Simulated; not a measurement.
# Ionisation potential and electron affinity of Si2MoN4 (monolayer)

Aim: where the band edges of Si2MoN4 (monolayer) lie below the vacuum, level by level.

Program: an electronic-structure code. Level of theory: density functionals and G0W0, plane waves, PAW, Coulomb interaction cut off across the vacuum. Results are calculated unless marked as measured.

## (1) Set-up

The cell holds 7 atoms: 1 Mo, 4 N and 2 Si. Its edges and angles: a = 2.890 Å, b = 2.890 Å, c = 37.100 Å, α = 90.0°, β = 90.0°, γ = 120.0°. Vacuum lies along c.

The structure was relaxed with PBEsol. The runs that relaxed it are not among those shown. The default PAW set here is soft_2. Its files were made with PBE. The Coulomb interaction is cut off across the vacuum.

## (2) PBEsol, 9×9×1 mesh

Levels along a band path, at the cheap level, show where the edges lie and whether the meshes to come will hold them.

This step: DFT, PBEsol, plane waves, PAW.

Contents of input.yaml:

```yaml
crystal:
  lattice:
    - [2.8898995582, 0.0, 0.0]
    - [-1.4449497791, 2.5027264318, 0.0]
    - [0.0, 0.0, 37.1]
  atoms:
    - { symbol: Mo, position: [0.0, 0.0, 0.5] }
    - { symbol: "N", position: [0.3333333333, 0.6666666667, 0.5332982287] }
    - { symbol: "N", position: [0.3333333333, 0.6666666667, 0.4667017713] }
    - { symbol: Si, position: [0.3333333333, 0.6666666667, 0.5802011075] }
    - { symbol: Si, position: [0.3333333333, 0.6666666667, 0.4197988925] }
    - { symbol: "N", position: [0.6666666667, 0.3333333333, 0.5939103712] }
    - { symbol: "N", position: [0.6666666667, 0.3333333333, 0.4060896288] }
  periodic: [true, true, false]
kpoints:
  mp_grid: { grid: [9, 9, 1] }
  band_path:
    path:
      - [0, 0, 0]
      - [0.5, 0, 0]
      - [0.3333333333333, 0.3333333333333, 0]
      - [0, 0, 0]
    npoints: 10
hamiltonian:
  xc: pbesol
scf:
  occupations: { method: fermi_dirac, width: 0.02 }
  n_extra_bands: 6
output:
  eigenvalues: true
  write_density: true
  write_potential: true
  elf: true
  volumetric_format: npy
```

On the command line:

```bash
$ dft run input.yaml --threads 3 --pin off --max-ram 92160MiB --backend cuda --events-out ev --progress --plain --runs-dir out --devices 1 --max-vram 13GiB
```

Numbers of over 12 decimals in the logs are rounded to 6 here.

What it wrote:

```text
scf.n_extra_bands = 6 over 21 filled bands (N_el = 42.0): the run solves 27 bands
GPUs: using 1 of 1 available (devices: 1).
Engine: dft, x86_64-unknown-linux-gnu
Pseudopotentials: kind: paw
Pseudopotential: Mo, paw, valence charge 14, recommended cutoff 420 eV (normal), Mo.paw
Pseudopotential: N, paw, valence charge 5, recommended cutoff 420 eV (normal), N.paw
Pseudopotential: Si, paw, valence charge 4, recommended cutoff 420 eV (normal), Si.paw
Functional definition: PBEsol
  exchange = pbesol_x
  correlation = pbesol_c
device memory: the entry about to start is reckoned to put 2.0 GiB on a device that reports 38.4 GiB free (of which the cap on the GPU budget leaves the run 13.0 GiB)
GPU FFT provider: cuFFT
GPU libraries: cuBLAS 13.8.2, cuFFT 12.4.0, cuSOLVER 12.3.4
Crystal: 7 atoms, lattice volume = 268.330 Å³
Basis set: ecut = 420 eV, 5259 PW (Γ)
Bands: 27, of which v1, the nominal top of the filled ones, is band 21 counted from 1 (20 counted from 0)
Symmetry: 12 space group operations
Space group: P-6m2 (ITA 187), of the structure as read, at distance tolerance 6.4e-5 Å
k-points: 12 of 81 (time reversal used)
Non-local potential: Mo, projectors of the file, l = 0: 3, l = 1: 2, l = 2: 2, l = 3: 1
Non-local potential: N, projectors of the file, l = 0: 2, l = 1: 2, l = 2: 1
Non-local potential: Si, projectors of the file, l = 0: 2, l = 1: 2, l = 2: 2
PAW form: soft (Blöchl's): semilocal exchange-correlation on the pseudo side does not see the compensation charge
PAW frozen core: Mo, regenerated for the run's functional, and the local potential with it (the file was generated under x = pbe(κ = 0.804, μ = 0.219515), c = pbe(β = 0.066725))
PAW frozen core: N, regenerated for the run's functional, and the local potential with it (the file was generated under x = pbe(κ = 0.804, μ = 0.219515), c = pbe(β = 0.066725))
PAW frozen core: Si, regenerated for the run's functional, and the local potential with it (the file was generated under x = pbe(κ = 0.804, μ = 0.219515), c = pbe(β = 0.066725))
PAW one-centre angular grid: Mo, 590 points (default); XC on 64 Gauss nodes
PAW one-centre angular grid: N, 110 points (default); XC on 64 Gauss nodes
PAW one-centre angular grid: Si, 110 points (default); XC on 64 Gauss nodes
Initial density: superposition of atomic densities (neutral atoms: chi_scale 0, normalization atom), corrected by the library's trained network
Initial wavefunctions: pseudopotential atomic-orbital guess
GPU buffer pool allocated for 100000 grid points (all kernels)
GPU transforms: local potential and band sums: pruned to the plane-wave sphere, on 20×20×250
Functional: x = pbesol(κ = 0.804, μ = 0.123457), c = pbesol(β = 0.046)
SCF iter   1: F=—  HF=-7661.919650 eV  |F-HF|=—  |Δ(HF+E_count)|=         —  Δρ=6.80e-3  dr2=1.10e-1  ethr=1.77e-3  ⟨swp⟩=15.6  Hψ=2990  notcnv=0
preconditioner: auto → Resta (q_TF=auto, 2.003 Å⁻¹)  ε∞=2.3  [insulator: Δε(μ)=1.755 eV  Ē_g=11.446 eV  σ=0.020 eV  W_gap=1.00  n_scr=22 (ndim 8)  ℏωp=13.2 eV  f_vac=0.722  D(μ)=0.00/eV (n_scr^D=0)  ε∞_Penn≈2.3  vacuum switching on, ρ_ref=9.5e-3 e/Å³]
SCF iter   2: F=—  HF=-7661.894968 eV  |F-HF|=—  |Δ(HF+E_count)|=   2.47e-2  Δρ=2.34e-3  dr2=1.37e-2  ethr=2.61e-4  ⟨swp⟩=3.4  Hψ=870  notcnv=0  defer=24
SCF iter   3: F=—  HF=-7661.895627 eV  |F-HF|=—  |Δ(HF+E_count)|=   6.59e-4  Δρ=1.43e-3  dr2=5.68e-3  ethr=3.27e-5  ⟨swp⟩=3.2  Hψ=790  notcnv=0  defer=24
SCF iter   4: F=—  HF=-7661.895546 eV  |F-HF|=—  |Δ(HF+E_count)|=   8.05e-5  Δρ=6.47e-4  dr2=6.49e-4  ethr=1.35e-5  ⟨swp⟩=2.6  Hψ=537  notcnv=0  defer=24
SCF iter   5: F=—  HF=-7661.896086 eV  |F-HF|=—  |Δ(HF+E_count)|=   5.39e-4  Δρ=1.99e-4  dr2=1.35e-4  ethr=1.55e-6  ⟨swp⟩=3.4  Hψ=733  notcnv=0  defer=24
SCF iter   6: F=—  HF=-7661.896076 eV  |F-HF|=—  |Δ(HF+E_count)|=   9.79e-6  Δρ=5.62e-5  dr2=1.03e-5  ethr=3.21e-7  ⟨swp⟩=3.1  Hψ=644  notcnv=0  defer=24
SCF iter   7: F=—  HF=-7661.895916 eV  |F-HF|=—  |Δ(HF+E_count)|=   1.60e-4  Δρ=1.81e-5  dr2=1.20e-6  ethr=2.45e-8  ⟨swp⟩=3.2  Hψ=729  notcnv=0  defer=24
SCF iter   8: F=-7661.895917 eV  HF=-7661.895917 eV  |F-HF|=1.75e-8  |Δ(HF+E_count)|=   8.87e-7  Δρ=5.06e-6  dr2=7.49e-8  ethr=2.38e-10  ⟨swp⟩=15.0  Hψ=1925  notcnv=0
SCF 1 converged in 8 iterations: F = -7661.895917 eV  dr2 = 7.49e-8
[...]
device memory: the entry about to start is reckoned to put 2.3 GiB on a device that reports 39.7 GiB free (of which the cap on the GPU budget leaves the run 13.0 GiB)
NSCF: frozen V_eff on 31 k-points, pencils in batches of 32, up to order 120
WARN: The output density's exchange-correlation potential varies sharply where the density is thin. Do not read a vacuum level from v_tot or v_xc, or from such a field of the output density. On a cell that repeats whose density bears no net charge and no dipole along the vacuum's axis use v_es (v_loc + v_h of the components); under efield.dipole_correction with no amplitude use v_es + v_field, which holds any externa [...]
SCF converged after 8 iterations
Free energy (F): -7661.895917 eV
Harris-Foulkes:  -7661.895917 eV  (|F-HF|=1.75e-8)
Internal energy: -7661.895917 eV  (E = F + TS)
E sigma→0 (E₀):  -7661.895917 eV
Fermi energy:    -4.526948 eV
--- Per-component energies (eV) ---
  E_band       = -816.698212
  E_kinetic    = 1063.997816
  E_local      = -149067.112752  (includes V_loc(G=0)·N_el)
  E_nonlocal   = 374.318076
  E_hartree    = 73836.447060
  E_xc         = -535.408457
  E_vxc        = -633.553283  (∫ρ·V_xc dr)
  E_paw        = -4632.233245  (= ΣΔE_a)
  E_vpaw       = -227.245599  (= ΣTr[D̂ρ^β])
  E_aug_tail   = 0.000480  (compensation charges beyond the density's cutoff)
  E_ewald      = 71297.710290
  E_core_change = 0.384816  (= ΣΔE_core)
  E_smearing   = -0.000000  (= −TS)
  E_closure    = -0.000000  (closes the sum)
  Σ components = -7661.895917   (vs F -7661.895917, Δ=0.00e0)
--- Band table (eV; the first three rows and the last of 12) ---
  k-point 0: bands = [... 17 lower, -8.0332, -8.0332, -7.7588, -5.3841, -2.5572, -2.5572, -2.2696, -2.2696, ... 2 higher]
  k-point 1: bands = [... 17 lower, -8.2899, -8.2674, -7.5583, -5.6478, -2.7357, -2.6017, -2.3482, -1.9393, ... 2 higher]
  k-point 2: bands = [... 17 lower, -8.6903, -8.6165, -7.6874, -6.3897, -2.6622, -2.6462, -2.0682, -1.2382, ... 2 higher]
  k-point 11: bands = [... 17 lower, -8.4712, -8.0374, -7.6668, -5.7557, -3.6559, -1.2555, -0.3892, -0.3225, ... 2 higher]
```

It took 11 s on 1 × NVIDIA H100 80GB HBM3 (shared by 6 runs) with 3 threads of AMD EPYC 7R13 (Zen 3), shared host; peak memory 0.96 GiB; 6 s of CPU time.

Reading the cycles: dr2 is the Hartree energy of the density residual (eV), the measure of convergence; HF is the Harris–Foulkes estimate of the energy, which meets the free energy F at convergence.

Numbers from this step:

| Item | Value |
| --- | --- |
| filled bands | 21 |
| gap | 1.728 eV |
| valence top at | Γ |
| conduction bottom at | K |
| least direct gap | 2.100 eV |
| cell height | 37.1 Å |
| thickness between outer atoms | 6.968 Å |
| ionisation potential (top face) | 5.384 eV |
| electron affinity (top face) | 3.656 eV |

The gap is indirect, with the least direct gap 0.37 eV higher.

Planar mean of the electrostatic potential energy against height above the sheet's middle:

| height above the sheet's middle (Å) | planar mean of the electrostatic potential energy (eV) |
| --- | --- |
| -7 | -5.0e-4 |
| -6 | -0.0103 |
| -5 | -0.259 |
| -4 | -7.85 |
| -3 | -24.9 |
| -2 | -5.81 |
| -1 | -14.5 |
| 0 | -28.7 |
| 1 | -14.5 |
| 2 | -5.81 |
| 3 | -24.9 |
| 4 | -7.85 |
| 5 | -0.259 |
| 6 | -0.0103 |
| 7 | -5.0e-4 |

## (3) r2SCAN, 9×9×1 mesh

r2SCAN sits between gradient functionals and hybrids in what it does to gaps, at little more than semilocal cost.

This step: DFT, r2SCAN, plane waves, PAW.

Edit input.yaml of step 2 so:

```diff
@@ -17,12 +17,8 @@
   band_path:
-    path:
-      - [0, 0, 0]
-      - [0.5, 0, 0]
-      - [0.3333333333333, 0.3333333333333, 0]
-      - [0, 0, 0]
-    npoints: 10
+    path: [[0.0, 0.0, 0.0], [0.5, 0.0, 0.0], [0.3333333333, 0.3333333333, 0.0]]
+    npoints: 1
 hamiltonian:
-  xc: pbesol
+  xc: r2scan
 scf:
-  occupations: { method: fermi_dirac, width: 0.02 }
+  occupations: { method: fixed }
   n_extra_bands: 6
@@ -30,5 +26 @@
   eigenvalues: true
-  write_density: true
-  write_potential: true
-  elf: true
-  volumetric_format: npy
```

What it wrote:

```text
[...]
GPUs: using 1 of 1 available (devices: 1).
[...]
GPU FFT provider: cuFFT
GPU libraries: cuBLAS 13.8.2, cuFFT 12.4.0, cuSOLVER 12.3.4
Crystal: 7 atoms, lattice volume = 268.330 Å³
Basis set: ecut = 500 eV, 6747 PW (Γ), exchange–correlation on 96×96×1152 points (64 copies of the dense FFT grid, shifted against one another)
Bands: 27, of which v1, the nominal top of the filled ones, is band 21 counted from 1 (20 counted from 0)
Symmetry: 12 space group operations
[...]
k-points: 12 of 81 (time reversal used)
[...]
GPU buffer pool allocated for 165888 grid points (all kernels)
GPU transforms: local potential: pruned to the plane-wave sphere, on 24×24×270; band sums: pruned to the plane-wave sphere, on 24×24×288
[...]
SCF iter   1: F=—  HF=-7792.449237 eV  |F-HF|=—  |Δ(HF+E_count)|=         —  Δρ=6.28e-3  dr2=1.56e-1  dr2_τ=6.95e-1  ethr=1.77e-3  ⟨swp⟩=7.5  Hψ=2113  notcnv=0  defer=47
[...]
SCF iter   8: F=-7792.624889 eV  HF=-7792.624889 eV  |F-HF|=1.62e-7  |Δ(HF+E_count)|=   1.26e-6  Δρ=5.60e-6  dr2=8.72e-8  dr2_τ=5.83e-9  ethr=2.38e-10  ⟨swp⟩=20.2  Hψ=2581  notcnv=0
SCF 1 converged in 8 iterations: F = -7792.624889 eV  dr2 = 8.72e-8
[...]
NSCF: frozen V_eff on 3 k-points
SCF converged after 8 iterations
Free energy (F): -7792.624889 eV
[...]
Internal energy: -7792.624889 eV  (E = F + TS)
E sigma→0 (E₀):  -7792.624889 eV
Fermi energy:    -5.467984 eV
[...]
--- Band table (eV; the first three rows and the last of 12) ---
  k-point 0: bands = [... 17 lower, -8.2561, -8.2561, -7.9973, -5.4680, -2.4533, -2.4533, -2.0654, -2.0654, ... 2 higher]
  k-point 1: bands = [... 17 lower, -8.5223, -8.4928, -7.7924, -5.7428, -2.5986, -2.5006, -2.1203, -1.7323, ... 2 higher]
  k-point 2: bands = [... 17 lower, -8.9211, -8.8461, -7.9209, -6.4871, -2.5647, -2.5126, -1.8131, -1.0206, ... 2 higher]
  k-point 11: bands = [... 17 lower, -8.6534, -8.3074, -7.8961, -5.8776, -3.6500, -1.0877, -0.1269, -0.0760, ... 2 higher]
```

Run time: 7.3 s. Hardware: 1 × NVIDIA H100 80GB HBM3 (shared by 6 runs) with 3 threads; peak memory 1.4 GiB; 7.2 s of CPU time.

This step gave:

```
gap                             : 1.818 eV
valence top at                  : Γ
conduction bottom at            : K
least direct gap                : 2.228 eV
cell height                     : 37.1 Å
thickness between outer atoms   : 6.968 Å
ionisation potential (top face) : 5.468 eV
electron affinity (top face)    : 3.650 eV
```

The gap stands +0.09 eV against PBEsol.

## (4) HSE06, 9×9×1 mesh

HSE06 mixes in a quarter of exact exchange at short range. Exchange couples all pairs of k points, which makes a full band path dear, so levels are read on the mesh and at chosen points.

This step: DFT, HSE06, plane waves, PAW.

Edit input.yaml of step 3 so:

```diff
@@ -20,3 +20,3 @@
 hamiltonian:
-  xc: r2scan
+  xc: hse06
 scf:
@@ -24,2 +24,3 @@
   n_extra_bands: 6
+  convergence: { dr2_threshold: 1.0e-10 }
 output:
```

What it wrote:

```text
[...]
GPUs: using 1 of 1 available (devices: 1).
[...]
davidson cushion auto → on  (no smearing: the cushion is to keep the highest requested band from converging to the state above it; pin scf.eigensolver.cushion to override)
[...]
GPU FFT provider: cuFFT
GPU libraries: cuBLAS 13.8.2, cuFFT 12.4.0, cuSOLVER 12.3.4
Crystal: 7 atoms, lattice volume = 268.330 Å³
Basis set: ecut = 420 eV, 5259 PW (Γ)
[...]
k-point 0: bands = [... 17 lower, -8.8153, -8.8153, -8.6416, -5.9007, -2.1669, -2.1669, -1.7214, -1.7214, ... 2 higher]
  k-point 1: bands = [... 17 lower, -9.1362, -9.0736, -8.4237, -6.2025, -2.3499, -2.2215, -1.8005, -1.3625, ... 2 higher]
  k-point 2: bands = [... 17 lower, -9.6084, -9.5291, -8.5700, -6.9937, -2.2964, -2.2900, -1.4956, -0.5961, ... 2 higher]
  k-point 11: bands = [... 17 lower, -9.3536, -9.0116, -8.5726, -6.1974, -3.6144, -0.7217, 0.3071, 0.4440, ... 2 higher]
  the weakly bound empty levels are not read free of the cell's end (exact_exchange)
[key lines of the parts left out:]
Free energy (F): -7772.896467 eV
Fermi energy:    -5.900723 eV
```

Elapsed: 35 s, on 1 × NVIDIA H100 80GB HBM3 (shared by 6 runs) with 3 threads; peak memory 1.8 GiB.

This step gave:

```
gap                             : 2.286 eV
valence top at                  : Γ
conduction bottom at            : K
least direct gap                : 2.583 eV
ionisation potential (top face) : 5.901 eV
electron affinity (top face)    : 3.614 eV
```

The gap stands +0.56 eV against PBEsol.

## (5) PBE0, 9×9×1 mesh

PBE0 differs from HSE06 by long-range exchange, so the pair shows what that tail is worth.

This step: DFT, PBE0, plane waves, PAW.

Edit input.yaml of step 4 so:

```diff
@@ -20,3 +20,3 @@
 hamiltonian:
-  xc: hse06
+  xc: pbe0
 scf:
@@ -24,3 +24,2 @@
   n_extra_bands: 6
-  convergence: { dr2_threshold: 1.0e-10 }
 output:
```

What it wrote:

```text
[...]
GPUs: using 1 of 1 available (devices: 1).
[...]
GPU FFT provider: cuFFT
GPU libraries: cuBLAS 13.8.2, cuFFT 12.4.0, cuSOLVER 12.3.4
Crystal: 7 atoms, lattice volume = 268.330 Å³
Basis set: ecut = 420 eV, 5259 PW (Γ)
Bands: 27, of which v1, the nominal top of the filled ones, is band 21 counted from 1 (20 counted from 0)
Symmetry: 12 space group operations
[...]
k-points: 12 of 81 (time reversal used)
[...]
k-point 0: bands = [... 17 lower, -9.2044, -9.2044, -9.0401, -6.2683, -1.8089, -1.8089, -1.3566, -1.3566, ... 2 higher]
  k-point 1: bands = [... 17 lower, -9.5319, -9.4663, -8.8179, -6.5779, -1.9946, -1.8630, -1.4389, -0.9937, ... 2 higher]
  k-point 2: bands = [... 17 lower, -10.0116, -9.9353, -8.9670, -7.3852, -1.9381, -1.9297, -1.1296, -0.2212, ... 2 higher]
  k-point 11: bands = [... 17 lower, -9.7587, -9.4166, -8.9713, -6.5422, -3.3083, -0.3470, 0.6803, 0.8284, ... 2 higher]
  the weakly bound empty levels are not read free of the cell's end (exact_exchange)
[key lines of the parts left out:]
Free energy (F): -7773.104338 eV
Fermi energy:    -6.268307 eV
```

It took 35 s on 1 × NVIDIA H100 80GB HBM3 (shared by 6 runs) with 3 threads; peak memory 1.8 GiB; 42 s of CPU time.

This step gave:

* gap: 2.960 eV
* valence top at: Γ
* conduction bottom at: K
* least direct gap: 3.234 eV
* ionisation potential (top face): 6.268 eV
* electron affinity (top face): 3.308 eV

The gap stands +1.23 eV against PBEsol.

## (6) G0W0@PBEsol, 136 bands, 9×9×1 mesh

G0W0 replaces the xc potential by the self-energy, built once from these orbitals. Only a window of levels is corrected, while the sums run over the empty bands that the input names.

This step: G0W0 on PBEsol, plane waves, PAW.

Edit input.yaml of step 5 so:

```diff
@@ -16,11 +16,11 @@
   mp_grid: { grid: [9, 9, 1] }
-  band_path:
-    path: [[0.0, 0.0, 0.0], [0.5, 0.0, 0.0], [0.3333333333, 0.3333333333, 0.0]]
-    npoints: 1
 hamiltonian:
-  xc: pbe0
+  xc: pbesol
 scf:
   occupations: { method: fixed }
-  n_extra_bands: 6
-output:
-  eigenvalues: true
+gw:
+  n_empty_bands: 115
+  ecut_chi: 33.0
+  qp_bands: [v2, c2]
+  qp_kpoints: band_edges
+  screening: { model: contour_deformation }
```

What it wrote:

```text
GPUs: using 1 of 1 available (devices: 1).
[...]
GPU FFT provider: cuFFT
GPU libraries: cuBLAS 13.8.2, cuFFT 12.4.0, cuSOLVER 12.3.4
Crystal: 7 atoms, lattice volume = 268.330 Å³
Basis set: ecut = 420 eV, 5259 PW (Γ)
Bands: 28, of which v1, the nominal top of the filled ones, is band 21 counted from 1 (20 counted from 0)
Symmetry: 12 space group operations
[...]
k-points: 12 of 81 (time reversal used)
[...]
10    23     -1.4415   -16.0771    -4.6178   -22.2817  0.7410     0.2636     0.1453  root ?
    11    20     -7.6672   -20.9708     3.5157   -17.2084  0.7666    -7.9151    -7.9139  root
    11    21     -5.7561   -20.7891     1.4437   -20.0124  0.7712    -5.0940    -5.0890  root
    11    22     -3.6563   -17.2375    -2.7621   -21.5391  0.7660    -2.0539    -2.1169  root
    11    23     -1.2558   -15.9517    -4.7025   -22.2125  0.7388     0.4165     0.3025  root ?
[key lines of the parts left out:]
SCF converged after 9 iterations
Free energy (F): -7661.895917 eV
Fermi energy:    -5.384460 eV
```

Elapsed: 20 s, on 1 × NVIDIA H100 80GB HBM3 (shared by 6 runs) with 3 threads; peak memory 1.3 GiB; 32 s of CPU time.

Numbers from this step:

```yaml
bands_summed: 136
plane_waves_in_the_screening_matrix: 149
g0w0_gap_on_the_mesh: 2.698 eV
k_of_the_valence_top: 0, 0, 0
k_of_the_conduction_bottom: 0.3333, 0.3333, 0
starting_gap_on_the_mesh: 1.728 eV
least_direct_g0w0_gap_on_the_computed_points: 2.972 eV
```

The gap on the mesh goes from 1.73 eV to 2.70 eV, a correction of +0.97 eV. Between the two edge states, bare exchange in place of the xc potential would open the gap by 5.30 eV, and correlation takes back 4.33 eV.

## (7) G0W0@PBEsol, 347 bands, 9×9×1 mesh

Bands and screening cutoff are moved together, since each hides the error of the other.

Edit input.yaml of step 6 so:

```diff
@@ -21,4 +21,4 @@
 gw:
-  n_empty_bands: 115
-  ecut_chi: 33.0
+  n_empty_bands: 326
+  ecut_chi: 66.0
   qp_bands: [v2, c2]
```

What it wrote:

```text
GPUs: using 1 of 1 available (devices: 1).
[...]
GPU FFT provider: cuFFT
GPU libraries: cuBLAS 13.8.2, cuFFT 12.4.0, cuSOLVER 12.3.4
Crystal: 7 atoms, lattice volume = 268.330 Å³
Basis set: ecut = 420 eV, 5259 PW (Γ)
Bands: 28, of which v1, the nominal top of the filled ones, is band 21 counted from 1 (20 counted from 0)
Symmetry: 12 space group operations
[...]
k-points: 12 of 81 (time reversal used)
[...]
1    23     -2.6021   -15.2737    -3.9012   -20.3219  0.7516    -1.4232    -1.4551  root
[...]
11    20     -7.6672   -20.9708     3.2622   -17.2084  0.7574    -8.1725    -8.1674  root
    11    21     -5.7561   -20.7891     1.0196   -20.0124  0.7612    -5.5138    -5.5131  root
    11    22     -3.6563   -17.2375    -3.2128   -21.5391  0.7565    -2.5453    -2.5675  root
    11    23     -1.2558   -15.9517    -5.1164   -22.2125  0.7303    -0.0610    -0.1115  root
[key lines of the parts left out:]
SCF converged after 9 iterations
Free energy (F): -7661.895917 eV
Fermi energy:    -5.384460 eV
```

It took 46 s on 1 × NVIDIA H100 80GB HBM3 (shared by 6 runs) with 3 threads; peak memory 1.7 GiB; 82 s of CPU time.

This step gave:

- bands summed: 347
- plane waves in the screening matrix: 283
- G0W0 gap on the mesh: 2.634 eV
- k of the valence top: 0, 0, 0
- k of the conduction bottom: 0.3333, 0.3333, 0
- starting gap on the mesh: 1.728 eV
- least direct G0W0 gap on the computed points: 2.946 eV

Against the run with 9×9×1 mesh, 115 empty bands, screening to 33 eV, the gap moves by −0.06 eV.

(Part 1 of 2 ends here.)

[Paths, hosts, dates, memory and timing lines, banners, echoed tables and standing remarks are left out of the program output.]

[Logs are printed without paths, hosts, clocks, repeated set-up lines and the standing remarks that a program may print on its own settings, such as how far it seeks lower states.]

[Runs of the session that timed out or met a known fault of the program may be left out.]

[Cells called generated may have been cut or substituted from an entry of the Crystallography Open Database or the Materials Project.]

[Hosts, paths, dates, database ids (printed as entryN), source tags and the programs' standing remarks are cut or masked in the printed files.]
